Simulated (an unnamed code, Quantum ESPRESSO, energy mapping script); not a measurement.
## CrSe2 in the CdI2 structure: J from the energies of magnetic orders

Wanted: the magnetic order of CrSe2 in the CdI2 structure, its couplings and an estimate of its ordering temperature, by PBE, QE, GBRV.

Program: Quantum ESPRESSO 7.5. Level of theory: PBE; plane waves, collinear spin, no spin–orbit coupling. Results are calculated unless marked as measured.

## 1. Starting point

The structure is trigonal, space group P-3m1 (No. 164). Conventional cell: a = 3.528 Å, b = 3.528 Å, c = 5.308 Å, α = 90.00°, β = 90.00°, γ = 120.00°. Nearest to Cr lie 6 Se at 2.49 Å. Nearest to Se lie 3 Cr at 2.49 Å. CdI2 prototype, lattice guessed from radii. Farther neighbours and most contacts between anions are not listed.

As a file:

```cif
data_structure
_symmetry_space_group_name_H-M 'P 1'
_symmetry_Int_Tables_number 1
_cell_length_a 3.5281
_cell_length_b 3.5281
_cell_length_c 5.3083
_cell_angle_alpha 90.000
_cell_angle_beta 90.000
_cell_angle_gamma 120.000
_cell_volume 57.22
loop_
_atom_site_label
_atom_site_type_symbol
_atom_site_fract_x
_atom_site_fract_y
_atom_site_fract_z
_atom_site_occupancy
Cr1 Cr 0.00000 0.00000 0.00000 1
Se2 Se 0.33333 0.66667 0.26941 1
Se3 Se 0.66667 0.33333 0.73059 1
```

This cell was built for the study (CdI2 prototype, lattice guessed from radii), not taken from an experiment; the compound need not form in this structure.

The cell was relaxed beforehand in the unnamed code under PBEsol with U = 3.68 eV on Cr d, ortho-atomic projectors, D3(BJ) dispersion, from parallel moments.

No correction acts on the open shell here, which makes this the cheap baseline. These runs use Quantum ESPRESSO.

## 2. Run 1 (parallel; cell A, 6 atoms)

The parallel order is the zero of energy for this cell and mesh.

The potential files are GBRV's for PBE; pw.x takes the functional from them.

Contents of pw.in:

```
&control
  calculation = 'scf'
  prefix = 'pw'
  outdir = './tmp/'
  pseudo_dir = './pseudo/'
  verbosity = 'low'
/
&system
  ibrav = 0
  nat = 6
  ntyp = 2
  ecutwfc = 45
  ecutrho = 360
  nbnd = 41
  occupations = 'smearing'
  smearing = 'fd'
  degauss = 0.00367493
  nspin = 2
  starting_magnetization(1) = 0.2143
/
&electrons
  conv_thr = 1.5e-08
  electron_maxstep = 120
  mixing_beta = 0.3
  mixing_mode = 'plain'
/
ATOMIC_SPECIES
  Cr 51.9961 Cr.upf
  Se 78.9710 Se.upf
CELL_PARAMETERS angstrom
  -3.52805220 0.00000000 0.00000000
  0.00000000 0.00000000 -5.30832437
  0.00000000 -6.11076566 0.00000000
ATOMIC_POSITIONS crystal
  Cr 0.50000000 0.00000000 0.50000000
  Cr 0.00000000 0.00000000 0.00000000
  Se 0.50000000 0.73059478 0.16666667
  Se 0.00000000 0.73059478 0.66666667
  Se 0.00000000 0.26940522 0.33333333
  Se 0.50000000 0.26940522 0.83333333
K_POINTS automatic
  8 6 5 0 0 0
```

The run is started by

```bash
$ OMP_NUM_THREADS=1 mpirun -n 4 pw.x -nk 4 -in pw.in > pw.out
```

What it wrote:

```text
Program PWSCF v.7.5 starts
[...]
unit-cell volume          =     772.2976 (a.u.)^3
     number of atoms/cell      =            6
[...]
number of electrons       =        52.00
     number of Kohn-Sham states=           41
     kinetic-energy cutoff     =      45.0000  Ry
     charge density cutoff     =     360.0000  Ry
     scf convergence threshold =      1.5E-08
[...]
Exchange-correlation= SLA  PW   PBE  PBE
[...]
atomic species   magnetization
[...]
4 Sym. Ops., with inversion, found
[...]
number of k points=    80  Fermi-Dirac smearing, width (Ry)=  0.0037
[...]
iteration #  1     ecut=    45.00 Ry     beta= 0.30
[...]
total energy              =    -525.17699045 Ry
     estimated scf accuracy    <       1.52159838 Ry
     total magnetization       =     4.05 Bohr mag/cell
     absolute magnetization    =     4.93 Bohr mag/cell
     iteration #  2     ecut=    45.00 Ry     beta= 0.30
[...]
total energy              =    -525.14023692 Ry
     estimated scf accuracy    <       4.16014787 Ry
     total magnetization       =     4.68 Bohr mag/cell
     absolute magnetization    =     5.49 Bohr mag/cell
     iteration #  3     ecut=    45.00 Ry     beta= 0.30
[...]
total energy              =    -525.55752259 Ry
     estimated scf accuracy    <       0.15629165 Ry
     total magnetization       =     4.30 Bohr mag/cell
     absolute magnetization    =     5.72 Bohr mag/cell
     iteration #  4     ecut=    45.00 Ry     beta= 0.30
[...]
total energy              =    -525.58341502 Ry
     estimated scf accuracy    <       0.01137306 Ry
     total magnetization       =     4.47 Bohr mag/cell
     absolute magnetization    =     6.07 Bohr mag/cell
     iteration #  5     ecut=    45.00 Ry     beta= 0.30
[...]
total energy              =    -525.58651224 Ry
     estimated scf accuracy    <       0.00436942 Ry
     total magnetization       =     4.41 Bohr mag/cell
     absolute magnetization    =     6.13 Bohr mag/cell
     iteration #  6     ecut=    45.00 Ry     beta= 0.30
[...]
total energy              =    -525.58698771 Ry
     estimated scf accuracy    <       0.01243528 Ry
     total magnetization       =     4.43 Bohr mag/cell
     absolute magnetization    =     6.19 Bohr mag/cell
     iteration #  7     ecut=    45.00 Ry     beta= 0.30
[...]
total energy              =    -525.58779630 Ry
     estimated scf accuracy    <       0.00071432 Ry
     total magnetization       =     4.44 Bohr mag/cell
     absolute magnetization    =     6.24 Bohr mag/cell
     iteration #  8     ecut=    45.00 Ry     beta= 0.30
[...]
total energy              =    -525.58792549 Ry
     estimated scf accuracy    <       0.00002430 Ry
     total magnetization       =     4.43 Bohr mag/cell
     absolute magnetization    =     6.27 Bohr mag/cell
     iteration #  9     ecut=    45.00 Ry     beta= 0.30
[...]
total energy              =    -525.58796825 Ry
     estimated scf accuracy    <       0.00000994 Ry
     total magnetization       =     4.43 Bohr mag/cell
     absolute magnetization    =     6.28 Bohr mag/cell
     iteration # 10     ecut=    45.00 Ry     beta= 0.30
[...]
total energy              =    -525.58797290 Ry
     estimated scf accuracy    <       0.00000071 Ry
     total magnetization       =     4.43 Bohr mag/cell
     absolute magnetization    =     6.29 Bohr mag/cell
     iteration # 11     ecut=    45.00 Ry     beta= 0.30
[...]
total energy              =    -525.58797385 Ry
     estimated scf accuracy    <       0.00000025 Ry
     total magnetization       =     4.43 Bohr mag/cell
     absolute magnetization    =     6.29 Bohr mag/cell
     iteration # 12     ecut=    45.00 Ry     beta= 0.30
[...]
total energy              =    -525.58797420 Ry
     estimated scf accuracy    <       0.00000005 Ry
     total magnetization       =     4.43 Bohr mag/cell
     absolute magnetization    =     6.30 Bohr mag/cell
     iteration # 13     ecut=    45.00 Ry     beta= 0.30
[...]
Magnetic moment per site  (integrated on atomic sphere of radius R)
     atom   1 (R=0.291)  charge= 12.1003  magn=  2.4279
     atom   2 (R=0.291)  charge= 12.1002  magn=  2.4279
     atom   3 (R=0.291)  charge=  3.6889  magn= -0.1727
     atom   4 (R=0.291)  charge=  3.6888  magn= -0.1727
     atom   5 (R=0.291)  charge=  3.6888  magn= -0.1727
     atom   6 (R=0.291)  charge=  3.6889  magn= -0.1727
     End of self-consistent calculation
     Number of k-points >= 100: set verbosity='high' to print the bands.
     the Fermi energy is     9.1225 ev
!    total energy              =    -525.58797433 Ry
     estimated scf accuracy    <       0.00000001 Ry
     smearing contrib. (-TS)   =      -0.00186183 Ry
     internal energy E=F+TS    =    -525.58611250 Ry
     The total energy is F=E-TS. E is the sum of the following terms:
     one-electron contribution =    -245.64565551 Ry
     hartree contribution      =     143.94307368 Ry
     xc contribution           =    -163.94474383 Ry
     ewald contribution        =    -259.93878683 Ry
     total magnetization       =     4.43 Bohr mag/cell
     absolute magnetization    =     6.30 Bohr mag/cell
     convergence has been achieved in  13 iterations
=------------------------------------------------------------------------------=
   JOB DONE.
=------------------------------------------------------------------------------=
```

Elapsed: 2.2 min, on 4 MPI ranks of Arm Neoverse V2, shared host; peak memory 1.1 GiB.

Spin moment in the sphere by atom:

```csv
atom,spin moment in the sphere (μB)
Cr1,2.43
Cr2,2.43
Se3,-0.17
Se4,-0.17
Se5,-0.17
Se6,-0.17
```

The run ends ferromagnetic.

## 3. Run 2 (compensated +−; cell A, 6 atoms)

This order reverses 4 of the 6 neighbours at 3.53 Å, 0 of the 2 neighbours at 5.31 Å and 4 of the 6 neighbours at 6.11 Å, counted for an average magnetic atom.

pw.in, as its differences from that of step 2:

```diff
@@ -10,6 +10,6 @@
   nat = 6
-  ntyp = 2
+  ntyp = 3
   ecutwfc = 45
   ecutrho = 360
-  nbnd = 41
+  nbnd = 38
   occupations = 'smearing'
@@ -19,2 +19,3 @@
   starting_magnetization(1) = 0.2143
+  starting_magnetization(2) = -0.2143
 /
@@ -27,3 +28,4 @@
 ATOMIC_SPECIES
-  Cr 51.9961 Cr.upf
+  Cr1 51.9961 Cr.upf
+  Cr2 51.9961 Cr.upf
   Se 78.9710 Se.upf
@@ -34,4 +36,4 @@
 ATOMIC_POSITIONS crystal
-  Cr 0.50000000 0.00000000 0.50000000
-  Cr 0.00000000 0.00000000 0.00000000
+  Cr1 0.50000000 0.00000000 0.50000000
+  Cr2 0.00000000 0.00000000 0.00000000
   Se 0.50000000 0.73059478 0.16666667
```

What it wrote:

```text
[banner, memory and clock lines left out]
Program PWSCF v.7.5 starts
[...]
unit-cell volume          =     772.2976 (a.u.)^3
     number of atoms/cell      =            6
[...]
number of electrons       =        52.00
     number of Kohn-Sham states=           38
     kinetic-energy cutoff     =      45.0000  Ry
     charge density cutoff     =     360.0000  Ry
     scf convergence threshold =      1.5E-08
[...]
Exchange-correlation= SLA  PW   PBE  PBE
[...]
atomic species   magnetization
[...]
4 Sym. Ops., with inversion, found
[...]
number of k points=    80  Fermi-Dirac smearing, width (Ry)=  0.0037
[...]
iteration #  1     ecut=    45.00 Ry     beta= 0.30
[...]
total energy              =    -525.17505442 Ry
     estimated scf accuracy    <       1.50698527 Ry
     total magnetization       =    -0.00 Bohr mag/cell
     absolute magnetization    =     4.62 Bohr mag/cell
     iteration #  2     ecut=    45.00 Ry     beta= 0.30
[...]
total energy              =    -525.11140882 Ry
     estimated scf accuracy    <       4.37652131 Ry
     total magnetization       =    -0.00 Bohr mag/cell
     absolute magnetization    =     5.22 Bohr mag/cell
     iteration #  3     ecut=    45.00 Ry     beta= 0.30
[...]
total energy              =    -525.54565483 Ry
     estimated scf accuracy    <       0.16783999 Ry
     total magnetization       =    -0.00 Bohr mag/cell
     absolute magnetization    =     5.24 Bohr mag/cell
[...]
total energy              =    -525.57848237 Ry
[...]
iteration # 12     ecut=    45.00 Ry     beta= 0.30
[...]
total energy              =    -525.57848264 Ry
     estimated scf accuracy    <       0.00000013 Ry
     total magnetization       =    -0.00 Bohr mag/cell
     absolute magnetization    =     5.62 Bohr mag/cell
     iteration # 13     ecut=    45.00 Ry     beta= 0.30
[...]
Magnetic moment per site  (integrated on atomic sphere of radius R)
     atom   1 (R=0.291)  charge= 12.0987  magn=  2.3501
     atom   2 (R=0.291)  charge= 12.0986  magn= -2.3502
     atom   3 (R=0.291)  charge=  3.6876  magn=  0.0313
     atom   4 (R=0.291)  charge=  3.6875  magn= -0.0313
     atom   5 (R=0.291)  charge=  3.6875  magn= -0.0313
     atom   6 (R=0.291)  charge=  3.6876  magn=  0.0313
     End of self-consistent calculation
     Number of k-points >= 100: set verbosity='high' to print the bands.
     the Fermi energy is     9.1417 ev
!    total energy              =    -525.57848280 Ry
     estimated scf accuracy    <          4.8E-09 Ry
     smearing contrib. (-TS)   =      -0.00273394 Ry
     internal energy E=F+TS    =    -525.57574886 Ry
     The total energy is F=E-TS. E is the sum of the following terms:
     one-electron contribution =    -245.59209642 Ry
     hartree contribution      =     143.87542032 Ry
     xc contribution           =    -163.92028593 Ry
     ewald contribution        =    -259.93878683 Ry
     total magnetization       =    -0.00 Bohr mag/cell
     absolute magnetization    =     5.62 Bohr mag/cell
     convergence has been achieved in  13 iterations
```

The job ended after 2 min (4 MPI ranks; peak memory 1 GiB).

Spin moment in the sphere by atom:

```csv
atom,spin moment in the sphere (μB)
Cr1,2.35
Cr2,-2.35
Se3,0.03
Se4,-0.03
Se5,-0.03
Se6,0.03
```

The run ends antiferromagnetic, 67.54 meV a magnetic atom above the parallel order of its cell (energies taken at zero occupation width, not the printed F).

## 4. Order 3: parallel, cell B of 6 atoms

A new cell needs its own zero of energy.

This run holds the same structure in another cell (b 5.308 → 3.528 Å, c 6.111 → 10.617 Å, γ 90.0 → 120.0°).

Contents of pw.in:

```
&control
  calculation = 'scf'
  prefix = 'pw'
  outdir = './tmp/'
  pseudo_dir = './pseudo/'
  verbosity = 'low'
/
&system
  ibrav = 0
  nat = 6
  ntyp = 2
  ecutwfc = 45
  ecutrho = 360
  nbnd = 41
  occupations = 'smearing'
  smearing = 'fd'
  degauss = 0.00367493
  nspin = 2
  starting_magnetization(1) = 0.2143
/
&electrons
  conv_thr = 1.5e-08
  electron_maxstep = 120
  mixing_beta = 0.3
  mixing_mode = 'plain'
/
ATOMIC_SPECIES
  Cr 51.9961 Cr.upf
  Se 78.9710 Se.upf
CELL_PARAMETERS angstrom
  3.52805220 0.00000000 0.00000000
  -1.76402610 3.05538283 0.00000000
  0.00000000 0.00000000 10.61664873
ATOMIC_POSITIONS crystal
  Cr 0.00000000 0.00000000 0.00000000
  Cr 0.00000000 0.00000000 0.50000000
  Se 0.33333333 0.66666667 0.13470261
  Se 0.33333333 0.66666667 0.63470261
  Se 0.66666667 0.33333333 0.36529739
  Se 0.66666667 0.33333333 0.86529739
K_POINTS automatic
  10 10 3 0 0 0
```

What it wrote:

```text
[banner, memory and clock lines left out]
Program PWSCF v.7.5 starts
[...]
unit-cell volume          =     772.2976 (a.u.)^3
     number of atoms/cell      =            6
[...]
number of electrons       =        52.00
     number of Kohn-Sham states=           41
     kinetic-energy cutoff     =      45.0000  Ry
     charge density cutoff     =     360.0000  Ry
[...]
internal energy E=F+TS    =    -525.58611407 Ry
     The total energy is F=E-TS. E is the sum of the following terms:
     one-electron contribution =    -245.65378847 Ry
     hartree contribution      =     143.95337141 Ry
     xc contribution           =    -163.94691005 Ry
     ewald contribution        =    -259.93878696 Ry
     total magnetization       =     4.47 Bohr mag/cell
     absolute magnetization    =     6.30 Bohr mag/cell
     convergence has been achieved in  14 iterations
[key lines of the parts left out:]
!    total energy              =    -525.58800342 Ry
the Fermi energy is     9.1204 ev
```

Wall time 74 s (4 MPI ranks); peak memory 0.86 GiB; 4.9 min of CPU time.

The run ends ferromagnetic. For each magnetic atom its energy differs from the parallel run of the first cell by -0.10 meV, an error that one common reference would have brought in.

## 5. Order 4: compensated +−, cell B of 6 atoms

This order reverses 0 of the 6 neighbours at 3.53 Å, 2 of the 2 neighbours at 5.31 Å and 0 of the 6 neighbours at 6.11 Å, counted for an average magnetic atom.

pw.in, as its differences from that of step 4:

```diff
@@ -10,6 +10,6 @@
   nat = 6
-  ntyp = 2
+  ntyp = 3
   ecutwfc = 45
   ecutrho = 360
-  nbnd = 41
+  nbnd = 38
   occupations = 'smearing'
@@ -19,2 +19,3 @@
   starting_magnetization(1) = 0.2143
+  starting_magnetization(2) = -0.2143
 /
@@ -27,3 +28,4 @@
 ATOMIC_SPECIES
-  Cr 51.9961 Cr.upf
+  Cr1 51.9961 Cr.upf
+  Cr2 51.9961 Cr.upf
   Se 78.9710 Se.upf
@@ -34,4 +36,4 @@
 ATOMIC_POSITIONS crystal
-  Cr 0.00000000 0.00000000 0.00000000
-  Cr 0.00000000 0.00000000 0.50000000
+  Cr1 0.00000000 0.00000000 0.00000000
+  Cr2 0.00000000 0.00000000 0.50000000
   Se 0.33333333 0.66666667 0.13470261
```

What it wrote:

```text
[banner, memory and clock lines left out]
Program PWSCF v.7.5 starts
[...]
unit-cell volume          =     772.2976 (a.u.)^3
     number of atoms/cell      =            6
[...]
number of electrons       =        52.00
     number of Kohn-Sham states=           38
     kinetic-energy cutoff     =      45.0000  Ry
     charge density cutoff     =     360.0000  Ry
[...]
internal energy E=F+TS    =    -525.58083410 Ry
     The total energy is F=E-TS. E is the sum of the following terms:
     one-electron contribution =    -245.63406229 Ry
     hartree contribution      =     143.94784723 Ry
     xc contribution           =    -163.95583208 Ry
     ewald contribution        =    -259.93878696 Ry
     total magnetization       =     0.00 Bohr mag/cell
     absolute magnetization    =     6.30 Bohr mag/cell
     convergence has been achieved in  14 iterations
[key lines of the parts left out:]
!    total energy              =    -525.58332868 Ry
the Fermi energy is     9.1791 ev
```

Elapsed: 70 s, on 4 MPI ranks; peak memory 0.85 GiB.

The run ends antiferromagnetic, 33.86 meV a magnetic atom above the parallel order of its cell (energies taken at zero occupation width, not the printed F).

## 6. Parallel start in cell C (9 atoms)

The parallel order again, as the reference for this cell.

Contents of pw.in:

```
&control
  calculation = 'scf'
  prefix = 'pw'
  outdir = './tmp/'
  pseudo_dir = './pseudo/'
  verbosity = 'low'
/
&system
  ibrav = 0
  nat = 9
  ntyp = 2
  ecutwfc = 45
  ecutrho = 360
  nbnd = 60
  occupations = 'smearing'
  smearing = 'fd'
  degauss = 0.00367493
  nspin = 2
  starting_magnetization(1) = 0.2143
/
&electrons
  conv_thr = 2.2e-08
  electron_maxstep = 120
  mixing_beta = 0.3
  mixing_mode = 'plain'
/
ATOMIC_SPECIES
  Cr 51.9961 Cr.upf
  Se 78.9710 Se.upf
CELL_PARAMETERS angstrom
  0.00000000 0.00000000 -5.30832437
  0.00000000 6.11076566 0.00000000
  5.29207830 -3.05538283 0.00000000
ATOMIC_POSITIONS crystal
  Cr 0.00000000 0.00000000 0.00000000
  Cr 0.00000000 0.33333333 0.66666667
  Cr 0.00000000 0.66666667 0.33333333
  Se 0.73059478 0.33333333 0.00000000
  Se 0.73059478 0.66666667 0.66666667
  Se 0.73059478 0.00000000 0.33333333
  Se 0.26940522 0.33333333 0.33333333
  Se 0.26940522 0.66666667 0.00000000
  Se 0.26940522 0.00000000 0.66666667
K_POINTS automatic
  6 6 6 0 0 0
```

What it wrote:

```text
[banner, memory and clock lines left out]
Program PWSCF v.7.5 starts
[...]
unit-cell volume          =    1158.4464 (a.u.)^3
     number of atoms/cell      =            9
[...]
number of electrons       =        78.00
     number of Kohn-Sham states=           60
     kinetic-energy cutoff     =      45.0000  Ry
     charge density cutoff     =     360.0000  Ry
[...]
internal energy E=F+TS    =    -788.37851469 Ry
     The total energy is F=E-TS. E is the sum of the following terms:
     one-electron contribution =    -368.46598366 Ry
     hartree contribution      =     215.91274746 Ry
     xc contribution           =    -245.91709825 Ry
     ewald contribution        =    -389.90818025 Ry
     total magnetization       =     6.66 Bohr mag/cell
     absolute magnetization    =     9.45 Bohr mag/cell
     convergence has been achieved in  13 iterations
[key lines of the parts left out:]
!    total energy              =    -788.38172748 Ry
the Fermi energy is     9.1195 ev
```

It took 2.7 min on 4 MPI ranks; peak memory 1.3 GiB; 11 min of CPU time.

The run ends ferromagnetic. For each magnetic atom its energy differs from the parallel run of the first cell by 2.01 meV, an error that one common reference would have brought in.

## 7. Uncompensated ++− start in cell C (9 atoms)

This order reverses 4 of the 6 neighbours at 3.53 Å, 0 of the 2 neighbours at 5.31 Å and 0 of the 6 neighbours at 6.11 Å, counted for an average magnetic atom.

pw.in, as its differences from that of step 6:

```diff
@@ -10,6 +10,6 @@
   nat = 9
-  ntyp = 2
+  ntyp = 3
   ecutwfc = 45
   ecutrho = 360
-  nbnd = 60
+  nbnd = 57
   occupations = 'smearing'
@@ -19,2 +19,3 @@
   starting_magnetization(1) = 0.2143
+  starting_magnetization(2) = -0.2143
 /
@@ -27,3 +28,4 @@
 ATOMIC_SPECIES
-  Cr 51.9961 Cr.upf
+  Cr1 51.9961 Cr.upf
+  Cr2 51.9961 Cr.upf
   Se 78.9710 Se.upf
@@ -34,5 +36,5 @@
 ATOMIC_POSITIONS crystal
-  Cr 0.00000000 0.00000000 0.00000000
-  Cr 0.00000000 0.33333333 0.66666667
-  Cr 0.00000000 0.66666667 0.33333333
+  Cr1 0.00000000 0.00000000 0.00000000
+  Cr1 0.00000000 0.33333333 0.66666667
+  Cr2 0.00000000 0.66666667 0.33333333
   Se 0.73059478 0.33333333 0.00000000
```

What it wrote:

```text
[banner, memory and clock lines left out]
Program PWSCF v.7.5 starts
[...]
unit-cell volume          =    1158.4464 (a.u.)^3
     number of atoms/cell      =            9
[...]
number of electrons       =        78.00
     number of Kohn-Sham states=           57
     kinetic-energy cutoff     =      45.0000  Ry
     charge density cutoff     =     360.0000  Ry
[...]
internal energy E=F+TS    =    -788.36232583 Ry
     The total energy is F=E-TS. E is the sum of the following terms:
     one-electron contribution =    -368.38026785 Ry
     hartree contribution      =     215.79654140 Ry
     xc contribution           =    -245.87041914 Ry
     ewald contribution        =    -389.90818025 Ry
     total magnetization       =     2.11 Bohr mag/cell
     absolute magnetization    =     8.41 Bohr mag/cell
     convergence has been achieved in  15 iterations
[key lines of the parts left out:]
!    total energy              =    -788.36657354 Ry
the Fermi energy is     9.1023 ev
```

It took 3.3 min on 4 MPI ranks; peak memory 1.3 GiB; 13 min of CPU time.

The run ends ferrimagnetic, 71.07 meV a magnetic atom above the parallel order of its cell (energies taken at zero occupation width, not the printed F).

[end of part 1 of 2]

[Logs and program files are shortened in this print: banners, set-up blocks, solver, clock and traceback lines can be left out without a mark of their own.]

[Logs are printed without paths, hosts, clocks, repeated set-up lines and the standing remarks that a program may print on its own settings, such as how far it seeks lower states.]

[Hosts, paths, dates, database ids (printed as entryN), source tags and the programs' standing remarks are cut or masked in the printed files.]

[Where a cell is said to come from a database of computed structures, the database is the Materials Project.]
